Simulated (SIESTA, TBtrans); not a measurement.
# Green-function transport: 7 layers of LiF(001) between Fe (100) leads (relaxed at zero bias, lead layers held), part 2 of 5

Aim: how much does the transmission of 7 layers of LiF(001) between Fe (100) leads (relaxed at zero bias, lead layers held) hang on the level of theory, and what does each level cost? The current runs along the third cell vector; the first and last atoms are layers of the leads.

SIESTA 5.4.2 and TBtrans 5.4.2; PBE, numerical atomic orbitals (DZP), PseudoDojo norm-conserving files converted to PSML; other levels are named step by step (the session's first sound run).

So far. Step 2 (Relaxation with the leads held): The path lists 14 of the run's 15 geometries; the energy of the last one is missing from the table. From the first geometry to the last the energy changes by -0.102 eV.

### 3. Bulk run of the lead

This step: PBE, numerical atomic orbitals (DZP), PseudoDojo norm-conserving files converted to PSML; periodic bulk run (SIESTA 5.4.2).

System of this step: principal layer of the lead. The cell holds 6 atoms: 6 Fe. Cell: a = 2.866 Å, b = 2.866 Å, c = 8.598 Å, α = 90.0°, β = 90.0°, γ = 90.0°. The structure's axis is c.

First the electrode alone: a periodic run of one principal layer, saved for the self-energies. Its Fermi level is the reference for all that follows.

Contents of ELEC.fdf:

```
SystemLabel ELEC
NumberOfAtoms 6
NumberOfSpecies 3
%block ChemicalSpeciesLabel
  1 26 Fe
  2 9 F
  3 3 Li
%endblock ChemicalSpeciesLabel
LatticeConstant 1.0 Ang
%block LatticeVectors
  2.866000 0.000000 0.000000
  0.000000 2.866000 0.000000
  0.000000 0.000000 8.598000
%endblock LatticeVectors
AtomicCoordinatesFormat Ang
%block AtomicCoordinatesAndAtomicSpecies
  0.000000 0.000000 0.716500 1
  1.433000 1.433000 2.149500 1
  0.000000 0.000000 3.582500 1
  1.433000 1.433000 5.015500 1
  0.000000 0.000000 6.448500 1
  1.433000 1.433000 7.881500 1
%endblock AtomicCoordinatesAndAtomicSpecies
%block DM.InitSpin
  1 2.60
  2 2.60
  3 2.60
  4 2.60
  5 2.60
  6 2.60
%endblock DM.InitSpin
XC.Functional GGA
XC.Authors PBE
PAO.BasisSize DZP
PAO.EnergyShift 0.01 Ry
PAO.SplitNorm 0.15
Mesh.Cutoff 300 Ry
ElectronicTemperature 300 K
Spin polarized
MaxSCFIterations 200
SCF.MustConverge true
SCF.DM.Tolerance 0.0001
SCF.H.Tolerance 0.001 eV
SCF.Mixer.Method Pulay
SCF.Mixer.Weight 0.05
SCF.Mixer.History 10
WriteMullikenPop 1
PAO.Polarization.NonPerturbative true
%block kgrid.MonkhorstPack
  10 0 0 0.0
  0 10 0 0.0
  0 0 12 0.0
%endblock kgrid.MonkhorstPack
Diag.ParallelOverK true
TS.HS.Save true
TS.DE.Save true
```

Launch:

```console
$ OMP_NUM_THREADS=1 mpirun -n 4 siesta ELEC.fdf > periodic.lead.out
```

Output:

```text
[set-up: chosen lines alone; mixer, timer, moment and ruler lines and repeats of a warning are left out throughout]
                           *  WELCOME TO SIESTA  *
reinit: Reading from file ELEC.fdf
reinit: System Label: ELEC
Semicore shell(s) with  8 electrons included in the valence for Fe
Semicore shell(s) with  2 electrons included in the valence for Li
%block PAO.Basis                 # Define Basis set
# WARNING: This information might be incomplete!
Fe                    5                    # Species label, number of l-shells
 n=3   0   1                         # n, l, Nzeta
   2.379
   1.000
 n=4   0   2                         # n, l, Nzeta
   6.575      4.796
   1.000      1.000
 n=3   1   1                         # n, l, Nzeta
   2.635
   1.000
 n=4   1   1                         # n, l, Nzeta
   6.575
   1.000
 n=3   2   2                         # n, l, Nzeta
   4.098      2.575
   1.000      1.000
F                     3                    # Species label, number of l-shells
 n=2   0   2                         # n, l, Nzeta
   3.215      2.050
   1.000      1.000
 n=2   1   2                         # n, l, Nzeta
   3.929      2.489
   1.000      1.000
 n=3   2   1                         # n, l, Nzeta
   3.929
   1.000
Li                    3                    # Species label, number of l-shells
 n=1   0   1                         # n, l, Nzeta
   2.447
   1.000
 n=2   0   2                         # n, l, Nzeta
   8.986      6.783
   1.000      1.000
 n=2   1   1                         # n, l, Nzeta
   8.986
   1.000
%endblock PAO.Basis
siesta: System type = bulk
initatomlists: Number of atoms, orbitals, and projectors:      6   114   108
redata: Spin configuration                          = collinear
redata: Mesh Cutoff                                 =   300.0000 Ry
redata: Max. number of SCF Iter                     =      200
Total number of electrons:    96.000000
siesta: k-grid: Number of k-points = 660
Attempting to read DM from file... Failed...
InitMesh: MESH = 30 x 30 x 90 = 81000
InitMesh: Mesh cutoff (required, used) =   300.000   302.825 Ry
[...]
iscf     Eharris(eV)        E_KS(eV)     FreeEng(eV)     dDmax    Ef(eV) dHmax(eV)
   scf:    1   -20384.439276   -20439.300187   -20439.312542  0.503140 -2.229971 11.610134
   scf:    2   -20448.750125   -20444.147119   -20444.159632  0.052121 -2.601901  9.963313
   scf:    3   -20460.301363   -20457.671010   -20457.684795  0.238227 -4.824219  0.801368
   scf:    4   -20457.509222   -20457.707218   -20457.721883  0.027337 -4.545935  0.883106
   scf:    5   -20457.963478   -20457.827709   -20457.842442  0.042380 -4.647630  0.318822
   scf:    6   -20457.861639   -20457.850299   -20457.864576  0.012414 -4.702150  0.055237
   scf:    7   -20457.850331   -20457.850341   -20457.864678  0.005754 -4.699679  0.095560
   scf:    8   -20457.852813   -20457.852244   -20457.866356  0.002879 -4.721017  0.009526
   scf:    9   -20457.852240   -20457.852243   -20457.866347  0.000133 -4.721020  0.012301
   scf:   10   -20457.852248   -20457.852246   -20457.866355  0.000069 -4.720257  0.008925
   scf:   11   -20457.852228   -20457.852238   -20457.866336  0.000127 -4.721293  0.014539
   scf:   12   -20457.852218   -20457.852240   -20457.866365  0.000355 -4.717831  0.001403
mix: Pulay -- inversion failed, > SVD [rank/size] 7 / 9
   scf:   13   -20457.852245   -20457.852243   -20457.866366  0.000043 -4.718296  0.000627
SCF Convergence by DM+H criterion
max |DM_out - DM_in|         :     0.0000426750
max |H_out - H_in|      (eV) :     0.0006269753
SCF cycle converged after 13 iterations
[...]
siesta: E_KS(eV) =           -20457.8522
[...]
Max    0.000000    constrained
[...]
siesta: Final energy (eV):
siesta:  Band Struct. =   -3488.496891
siesta:       Kinetic =    9406.327600
siesta:       Hartree =    5103.891426
siesta:         Edftu =       0.000000
siesta:       Eso     =       0.000000
siesta:    Ext. field =       0.000000
siesta:         Exch. =   -2746.006123
siesta:         Corr. =    -157.134957
siesta:     Bulk bias =       0.000000
siesta:   Exch.-corr. =   -2903.141080
siesta:  Ion-electron =  -20188.304039
siesta:       Ion-ion =  -11876.626150
siesta:       Ekinion =       0.000000
siesta: D3 dispersion =       0.000000
siesta:         Total =  -20457.852243
siesta:         Fermi =      -4.718296
[...]
WARNING: BASIS_ENTHALPY and BASIS_HARRIS_ENTHALPY files are deprecated. They will be removed in future releases.
[...]
Mulliken Atomic Populations:
Atom #   charge [q] valence [e]      Sz [e]  Species
     1     0.000000   16.000000    2.310382  Fe
     2     0.000000   16.000000    2.310382  Fe
     3     0.000000   16.000000    2.310382  Fe
     4    -0.000000   16.000000    2.310382  Fe
     5    -0.000000   16.000000    2.310382  Fe
     6    -0.000000   16.000000    2.310382  Fe
-------------------------------------------
 Total     0.000000               13.862290
[...]
Job completed
Job completed
```

It took 51 s on 4 MPI ranks of Arm Neoverse V2, shared host; peak memory 0.77 GiB.

Numbers from this step:

| Property | Result |
| --- | --- |
| free energy | -20457.8664 eV |
| Fermi energy | -4.718 eV |
| orbitals | 114 |
| largest coupling past the next principal layer | 0 eV |

Mulliken moment by atom:

| atom | Mulliken moment (μB) |
| --- | --- |
| Fe1 | 2.31 |
| Fe2 | 2.31 |
| Fe3 | 2.31 |
| Fe4 | 2.31 |
| Fe5 | 2.31 |
| Fe6 | 2.31 |

SIESTA lists orbital radii in bohr. The longest on the lead's atoms, 6.58 bohr, is 3.48 Å, so two such orbitals overlap up to 6.96 Å; the nearest atoms of layers two apart are 10.23 Å apart. The projectors of the pseudopotentials let the Hamiltonian reach a little farther than the overlap.

The open system couples each principal layer to its neighbours alone. The stored Hamiltonian has no element past the next layer.

(Continued in part 3 of 5.)

[Logs are printed without paths, hosts, clocks, repeated set-up lines and the standing remarks that a program may print on its own settings, such as how far it seeks lower states.]

[Hosts, paths, dates, database ids (printed as entryN), source tags and the programs' standing remarks are cut or masked in the printed files.]

[The hand estimate by Mott's formula is printed only where it lies within 25 % of the full integral.]
